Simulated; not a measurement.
# What other settings do to the phonons of LaH3 (model cell, started as ReO3 type), part 2 of 2

Which inputs matter for the phonons of LaH3 (model cell, started as ReO3 type), and which break the run?

DFT PBE, scalar-relativistic, plane waves, PAW.

So far, highest frequency on the path or at a solved wavevector (cm⁻¹): step 3 (response at finite wavevector) 1534.

The structure was built from a prototype and need not be the compound's stable phase.

### Step 5. Test: a typed displacement of 0.0005 Å

The change under test: a typed displacement of 0.0005 Å. A short step drowns in force noise and a long one picks up anharmonic terms. Against the base run the input also has finite displacements, to which this key belongs, in place of linear response, in the unit cell and no typed dielectric and Born tensors.

File input.yaml:

```yaml
crystal:
  lattice:
    - [4.6307254112, 0.0, 0.0]
    - [0.0, 4.6307254112, 0.0]
    - [0.0, 0.0, 4.6307254112]
  atoms:
    - { symbol: La, position: [0.0, 0.0, 0.0] }
    - { symbol: H, position: [0.5, 0.0, 0.0] }
    - { symbol: H, position: [0.0, 0.5, 0.0] }
    - { symbol: H, position: [0.0, 0.0, 0.5] }
kpoints:
  mp_grid: { grid: [8, 8, 8] }
hamiltonian:
  xc: pbe
scf:
  occupations: { method: fixed }
output:
  eigenvalues: true
phonons:
  method: fd
  supercell: [1, 1, 1]
  amplitude: 0.0005
```

The run is started by

```bash
$ dft run input.yaml --threads 4 --pin off --max-ram 7168MiB --backend cpu --events-out ev --progress --plain --runs-dir out
```

Numbers of over 12 decimals in the logs are rounded to 6 here.

The log of the run:

```text
[...]
Crystal: 4 atoms, lattice volume = 99.300 Å³
Basis set: ecut = 420 eV, 1935 PW (Γ), exchange–correlation on 64×64×64 points (8 copies of the dense FFT grid, shifted against one another)
Bands: 11, of which v1, the nominal top of the filled ones, is band 7 counted from 1 (6 counted from 0)
Symmetry: 48 space group operations
k-points: 35 of 512
[...]
SCF iter   1: F=—  HF=-6298.239711 eV  |F-HF|=—  |Δ(HF+E_count)|=         —  Δρ=7.32e-3  dr2=6.16e-2  ethr=1.77e-3  ⟨swp⟩=3.1  Hψ=1838  notcnv=0  defer=2
[...]
SCF iter  10: F=-6298.222835 eV  HF=-6298.222835 eV  |F-HF|=2.73e-12  |Δ(HF+E_count)|=  6.73e-11  Δρ=6.98e-9  dr2=3.25e-14  ethr=1.00e-12  ⟨swp⟩=6.4  Hψ=2023  notcnv=0
SCF 1 converged in 10 iterations: F = -6298.222835 eV  dr2 = 3.25e-14
[...]
Symmetry: 6 space group operations
k-points: 65 of 512 (time reversal used)
[...]
iter 1 solved again at ethr=9.43e-10 eV; its pass at ethr=3.10e-3 eV (dr2=1.32e-7 eV) is discarded
[...]
SCF iter   7: F=-6298.222834 eV  HF=-6298.222834 eV  |F-HF|=1.82e-12  |Δ(HF+E_count)|=  1.46e-11  Δρ=1.12e-8  dr2=1.14e-13  ethr=1.00e-12  ⟨swp⟩=4.1  Hψ=3218  notcnv=0
SCF 2 converged in 7 iterations: F = -6298.222834 eV  dr2 = 1.14e-13
Symmetry: 2 space group operations
k-points: 150 of 512 (time reversal used)
[...]
SCF iter   7: F=-6298.222835 eV  HF=-6298.222835 eV  |F-HF|=3.64e-12  |Δ(HF+E_count)|=  9.09e-12  Δρ=1.05e-8  dr2=1.85e-13  ethr=1.00e-12  ⟨swp⟩=4.1  Hψ=7061  notcnv=0
SCF 3 converged in 7 iterations: F = -6298.222835 eV  dr2 = 1.85e-13
SCF converged after 10 iterations
Free energy (F): -6298.222835 eV
[...]
Internal energy: -6298.222835 eV  (E = F + TS)
E sigma→0 (E₀):  -6298.222835 eV
Fermi energy:    0.765091 eV
[...]
--- Band table (eV; the first three rows and the last of 35) ---
  k-point 0: bands = [... 3 lower, -14.3197, -1.8632, -1.2082, -1.2082, 3.9834, 3.9834, 3.9834, 4.0046]
  k-point 1: bands = [... 3 lower, -14.3185, -1.7712, -1.1973, -1.0607, 3.9757, 3.9858, 3.9871, 3.9871]
  k-point 2: bands = [... 3 lower, -14.3157, -1.6185, -1.1705, -0.5729, 3.9364, 3.9564, 3.9932, 3.9932]
  k-point 34: bands = [... 3 lower, -14.4902, 0.7651, 0.7651, 0.7651, 3.3175, 3.3175, 3.3175, 3.9511]
--- Phonons: 2 displaced members + reference (amplitude 0.0005 Å, Σ member SCF iterations 14) ---
  symmetry images taken by strict's conditions (phonons.symmetry_images: auto; settled by no image being taken that strict refuses)
  ASR residual: 1.363e-3 → 0.000e0 eV/Å²; symmetrization residual: 3.902e-4 eV/Å²
  largest component of a force at the reference: 4.9e-31 eV/Å
  ASR residual per site (eV/Å²): 1.36e-3 7.61e-4 7.61e-4 7.61e-4
[...]
```

Wall time 5.3 s (4 threads of Arm Neoverse V2, shared host); peak memory 0.55 GiB.

Numbers from this step:

```yaml
sum_rule_residual_before_enforcement: 0.001363 eV/Å²
lowest_optical_zone_centre_mode: -253.9 cm⁻¹
```

Without the LO-TO term. Patterns of degenerate modes are one choice out of their space. Modes at Γ, with each element's share of the kinetic energy (negative means imaginary):

| mode | frequency (cm⁻¹) | symmetry | La % | H % |
| --- | --- | --- | --- | --- |
| 1 | -253.9 | T2u | 0 | 100 |
| 2 | -253.9 | T2u | 0 | 100 |
| 3 | -253.9 | T2u | 0 | 100 |
| 4 | 0.0 | acoustic | 98 | 2 |
| 5 | 0.0 | acoustic | 98 | 2 |
| 6 | 0.0 | acoustic | 98 | 2 |
| 7 | 47.5 | T1u | 1 | 99 |
| 8 | 47.5 | T1u | 1 | 99 |
| 9 | 47.5 | T1u | 1 | 99 |
| 10 | 1140.3 | T1u | 1 | 99 |
| 11 | 1140.3 | T1u | 1 | 99 |
| 12 | 1140.3 | T1u | 1 | 99 |

With finite displacements and a typed displacement of 0.0005 Å in place of linear response, the modes at Γ move by up to 1.2 cm⁻¹.

### Step 6. Test: cold smearing 0.2 eV

The change under test: cold smearing 0.2 eV. Smearing changes how the states near the Fermi level or the gap screen a displacement. Against the base run the input also has a 2×2×2 q mesh and no typed dielectric and Born tensors.

input.yaml, the sections that differ from step 5:

```yaml
scf:
  occupations: { method: cold, width: 0.2 }
phonons:
  method: dfpt
  qmesh: [2, 2, 2]
  temperatures: { t_max: 1000, t_step: 50 }
  qpath:
    path:
      - [[0.0, 0.0, 0.0], [0.0, 0.5, 0.0], [0.5, 0.5, 0.0], [0.0, 0.0, 0.0], [0.5, 0.5, 0.5], [0.0, 0.5, 0.0]]
      - [[0.5, 0.5, 0.5], [0.5, 0.5, 0.0]]
    npoints: 10
# crystal, kpoints, hamiltonian, output: as in step 5
```

The log of the run:

```text
[...]
Crystal: 4 atoms, lattice volume = 99.300 Å³
Basis set: ecut = 420 eV, 1935 PW (Γ), exchange–correlation on 64×64×64 points (8 copies of the dense FFT grid, shifted against one another)
Bands: 11, of which v1, the nominal top of the filled ones, is band 7 counted from 1 (6 counted from 0)
Symmetry: 48 space group operations
k-points: 35 of 512
[...]
SCF iter   1: F=—  HF=-6298.239702 eV  |F-HF|=—  |Δ(HF+E_count)|=         —  Δρ=7.33e-3  dr2=6.16e-2  ethr=1.77e-3  ⟨swp⟩=3.9  Hψ=1843  notcnv=0
[...]
SCF iter   9: F=-6298.222835 eV  HF=-6298.222835 eV  |F-HF|=7.91e-11  |Δ(HF+E_count)|=   2.49e-9  S|Δr|=    0.00e0  Δρ=9.41e-8  dr2=7.88e-12  ethr=1.00e-12  ⟨swp⟩=4.9  Hψ=2113  notcnv=0
SCF 1 converged in 9 iterations: F = -6298.222835 eV  dr2 = 7.88e-12
[...]
SCF iter   1: F=—  HF=-6298.222836 eV  |F-HF|=—  |Δ(HF+E_count)|=         —  Δρ=3.13e-7  dr2=5.57e-11  ethr=1.15e-7  ⟨swp⟩=3.3  Hψ=3064  notcnv=0
eigensolver tolerance schedule: the retry pair's looser diagonalisation over-reported the residual by 289792.43 of it (diagonalisation noise at an unbounded share of the residual, at the tolerance the schedule requests for it); recorded, not acted on — ethr = c·dr2/N_el stays at c = 1.0e-1
[...]
SCF iter   2: F=—  HF=-6298.222835 eV  |F-HF|=—  |Δ(HF+E_count)|=   6.92e-7  S|Δr|=    0.00e0  Δρ=1.63e-7  dr2=1.46e-11  ethr=1.00e-12  ⟨swp⟩=3.6  Hψ=974  notcnv=0
SCF iter   3: F=-6298.222835 eV  HF=-6298.222835 eV  |F-HF|=2.64e-11  |Δ(HF+E_count)|=  1.55e-11  S|Δr|=    0.00e0  Δρ=1.07e-7  dr2=6.60e-12  ethr=1.00e-12  ⟨swp⟩=2.0  Hψ=713  notcnv=0
SCF 2 converged in 3 iterations: F = -6298.222835 eV  dr2 = 6.60e-12
k-points: 75 of 512 (irreducible under 8 space group operations, time reversal used)
[...]
SCF iter   3: F=-6298.222835 eV  HF=-6298.222835 eV  |F-HF|=1.09e-11  |Δ(HF+E_count)|=  4.55e-12  Δρ=7.16e-8  dr2=2.77e-12  ethr=1.00e-12  ⟨swp⟩=1.0  Hψ=1950  notcnv=0
SCF 3 converged in 3 iterations: F = -6298.222835 eV  dr2 = 2.77e-12
[...]
Bands: 8, of which v1, the nominal top of the filled ones, is band 7 counted from 1 (6 counted from 0)
k-points: 20 of 512
[...]
Eigensolver: Dense (20 Hₖ)
SCF iter   1: F=—  HF=-6298.222453 eV  |F-HF|=—  |Δ(HF+E_count)|=         —  Δρ=2.05e-4  dr2=8.18e-6  ethr=1.00e-1
[...]
SCF iter   3: F=-6298.222464 eV  HF=-6298.222464 eV  |F-HF|=2.78e-8  |Δ(HF+E_count)|=   3.32e-6  Δρ=7.02e-6  dr2=3.01e-8  ethr=1.53e-8
SCF 1 converged in 3 iterations: F = -6298.222464 eV  dr2 = 3.01e-8
[...]
SCF converged after 9 iterations
Stability not checked: this state was not tested for a lower state beside it, because cold or Methfessel-Paxton smearing, or corrected tetrahedra, fill the levels in a way that the test cannot read (fill_not_monotonic; see scf.lower_state_search)
Free energy (F): -6298.222835 eV
[...]
Internal energy: -6298.222835 eV  (E = F + TS)
E sigma→0 (E₀):  -6298.222835 eV
Fermi energy:    2.010766 eV
Step filling:    the computed levels leave a gap of 2.1985 eV = 11.0 smearing widths at the electron count; against every level under it full and every level over it empty, smearing changes F+E_penalty+E_count by -3.41e-16 meV and its σ→0 estimate by -5.86e-14 meV
[...]
--- Band table (eV; the first three rows and the last of 35) ---
  k-point 0: bands = [... 3 lower, -14.3197, -1.8632, -1.2082, -1.2082, 3.9834, 3.9834, 3.9834, 4.0046]
  k-point 1: bands = [... 3 lower, -14.3185, -1.7712, -1.1973, -1.0607, 3.9757, 3.9858, 3.9871, 3.9871]
  k-point 2: bands = [... 3 lower, -14.3157, -1.6185, -1.1705, -0.5729, 3.9364, 3.9564, 3.9932, 3.9932]
  k-point 34: bands = [... 3 lower, -14.4902, 0.7651, 0.7651, 0.7651, 3.3175, 3.3175, 3.3175, 3.9511]
[...]
ASR residual: 1.184e-4 → 0.000e0 eV/Å²; symmetrization residual: 9.763e-8 eV/Å²
  ASR residual per site (eV/Å²): 1.18e-4 1.38e-5 1.38e-5 1.38e-5
[...]
Unit cell's response to a homogeneous field: 3 representative field directions (Σ response iterations 15)
  ε∞ (high-frequency dielectric tensor):
        3.119184     0.000000     0.000000
        0.000000     3.119184     0.000000
        0.000000     0.000000     3.119184
  ε⁰ (static dielectric tensor): not given — the deck does not say what the cell's rigid motions are, and on a molecule in a box or a wire the rigid rotations would enter the sum over the modes at Γ. For a crystal or a slab, whose only rigid motions are the translations, set phonons.rigid_motions: translations.
  Born effective charges Z* (e; rows j = field, columns β = displacement):
    site 0:
         3.21203    0.00000    0.00000
        -0.00000    3.21203    0.00000
         0.00000    0.00000    3.21203
    site 1:
        -1.89640   -0.00000   -0.00000
         0.00000   -0.65781    0.00000
         0.00000    0.00000   -0.65781
    site 2:
        -0.65781   -0.00000    0.00000
         0.00000   -1.89640    0.00000
         0.00000    0.00000   -0.65781
    site 3:
        -0.65781   -0.00000    0.00000
         0.00000   -0.65781    0.00000
         0.00000    0.00000   -1.89640
  Z* charge neutrality: 1.918e-3 e pre-enforcement
  solved inside a basis spanned on the 8×8×8 k-mesh, on 8×8×8 k-points, its susceptibility summed on 12×12×12: ε∞ is read to err by 7.9e-3, Z* by 1.3e-2 e; Z* is corrected for what the basis lacks
  optical modes at Γ without the LO–TO term, one row a degenerate level:
      ω (cm⁻¹)  modes    IR ((D/Å)²/amu)
       -254.33      3             0.0000
         46.31      3            64.8118
       1140.25      3           246.6878
  optical modes at Γ + LO–TO along q̂ = [1.0000, 0.0000, 0.0000]:
      ω (cm⁻¹)  modes    IR ((D/Å)²/amu)
       -254.33      3             0.0000
         46.31      2            43.2078
        321.15      1             9.6938
       1140.25      2           164.4585
       1383.54      1            94.1394
  optical modes at Γ + LO–TO along q̂ = [0.0000, 1.0000, 0.0000]:
      ω (cm⁻¹)  modes    IR ((D/Å)²/amu)
       -254.33      3             0.0000
         46.31      2            43.2078
        321.15      1             9.6938
       1140.25      2           164.4585
       1383.54      1            94.1394
  optical modes at Γ + LO–TO along q̂ = [0.0000, 0.0000, 1.0000]:
      ω (cm⁻¹)  modes    IR ((D/Å)²/amu)
       -254.33      3             0.0000
         46.31      2            43.2078
        321.15      1             9.6938
       1140.25      2           164.4585
       1383.54      1            94.1394
--- Phonons (arbitrary-q DFPT): 4 irreducible q on the 2×2×2 mesh ---
[...]
interpolated dispersion: 63 rows × 12 modes
[...]
```

The job ended after 50 s (4 threads; peak memory 0.7 GiB; 3.2 min of CPU time).

Numbers from this step:

* sum-rule residual before enforcement: 1.18e-4 eV/Å²
* miss of the charge sum rule: 0.001918 e
* estimated error of the dielectric tensor: 0.007899
* estimated error of the Born charges: 0.01263 e
* lowest optical zone-centre mode: -254.3 cm⁻¹
* largest Born charge (third of the trace): 3.212 e

Frequencies (cm⁻¹) solved at each irreducible wavevector; negative means imaginary. Frequencies by wavevector, by row:

```
q in reciprocal lattice units  star  mode 1  mode 2  mode 3  mode 4  mode 10  mode 11  mode 12
                        0 0 0     1  -254.3  -254.3  -254.3       0     1140     1140     1140
                     0 0 -0.5     3  -200.2  -200.2   -92.7   -28.2     1139     1139     1470
                  0 -0.5 -0.5     3   -40.2    92.5    92.5   136.8     1139     1341     1505
               -0.5 -0.5 -0.5     1   121.1   121.1   121.1   129.9     1341     1341     1534
```

Without the LO-TO term. Patterns of degenerate modes are one choice out of their space. Modes at Γ, with each element's share of the kinetic energy (negative means imaginary):

```csv
mode,frequency (cm⁻¹),symmetry,La %,H %
1,-254.3,T2u,0,100
2,-254.3,T2u,0,100
3,-254.3,T2u,0,100
4,0.0,acoustic,98,2
5,0.0,acoustic,98,2
6,0.0,acoustic,98,2
7,46.3,T1u,1,99
8,46.3,T1u,1,99
9,46.3,T1u,1,99
10,1140.2,T1u,1,99
11,1140.2,T1u,1,99
12,1140.2,T1u,1,99
```

With cold smearing 0.2 eV the modes at Γ move by less than 0.1 cm⁻¹. The gap is many times the width, so the smearing changes the occupations by next to nothing.

### Step 7. Results

| Property | Result |
| --- | --- |
| highest optical mode at the zone centre (no LO-TO term), base | 1140 cm⁻¹ |
| lowest optical zone-centre mode, base | -254 cm⁻¹ |
| highest optical mode at the zone centre (no LO-TO term), a typed displacement of 0.0005 Å | 1140 cm⁻¹ |
| lowest optical zone-centre mode, a typed displacement of 0.0005 Å | -254 cm⁻¹ |
| highest optical mode at the zone centre (no LO-TO term), cold smearing 0.2 eV | 1140 cm⁻¹ |
| lowest optical zone-centre mode, cold smearing 0.2 eV | -254 cm⁻¹ |

Of the tests that ran, the largest move (1.2 cm⁻¹) comes with a typed displacement of 0.0005 Å. With Anderson mixing at beta 1.5 the run was refused at the start: mixing far too strong. With finite displacements and a typed displacement of 0.0005 Å in place of linear response, the modes at Γ move by up to 1.2 cm⁻¹. With cold smearing 0.2 eV the modes at Γ move by less than 0.1 cm⁻¹. The gap is many times the width, so the smearing changes the occupations by next to nothing. The base run itself has imaginary modes: it ran to its end, but the structure is not a minimum. Spin-orbit coupling is left out, which can matter for the heavy elements here. The starting cell was built on a prototype and not taken from a measurement, so the phase need not exist. These are harmonic frequencies at zero temperature: anharmonic shifts, linewidths and thermal expansion are left out.

[Logs are printed without paths, hosts, clocks, repeated set-up lines and the standing remarks that a program may print on its own settings, such as how far it seeks lower states.]

[Hosts, paths, dates, database ids (printed as entryN), source tags and the programs' standing remarks are cut or masked in the printed files.]
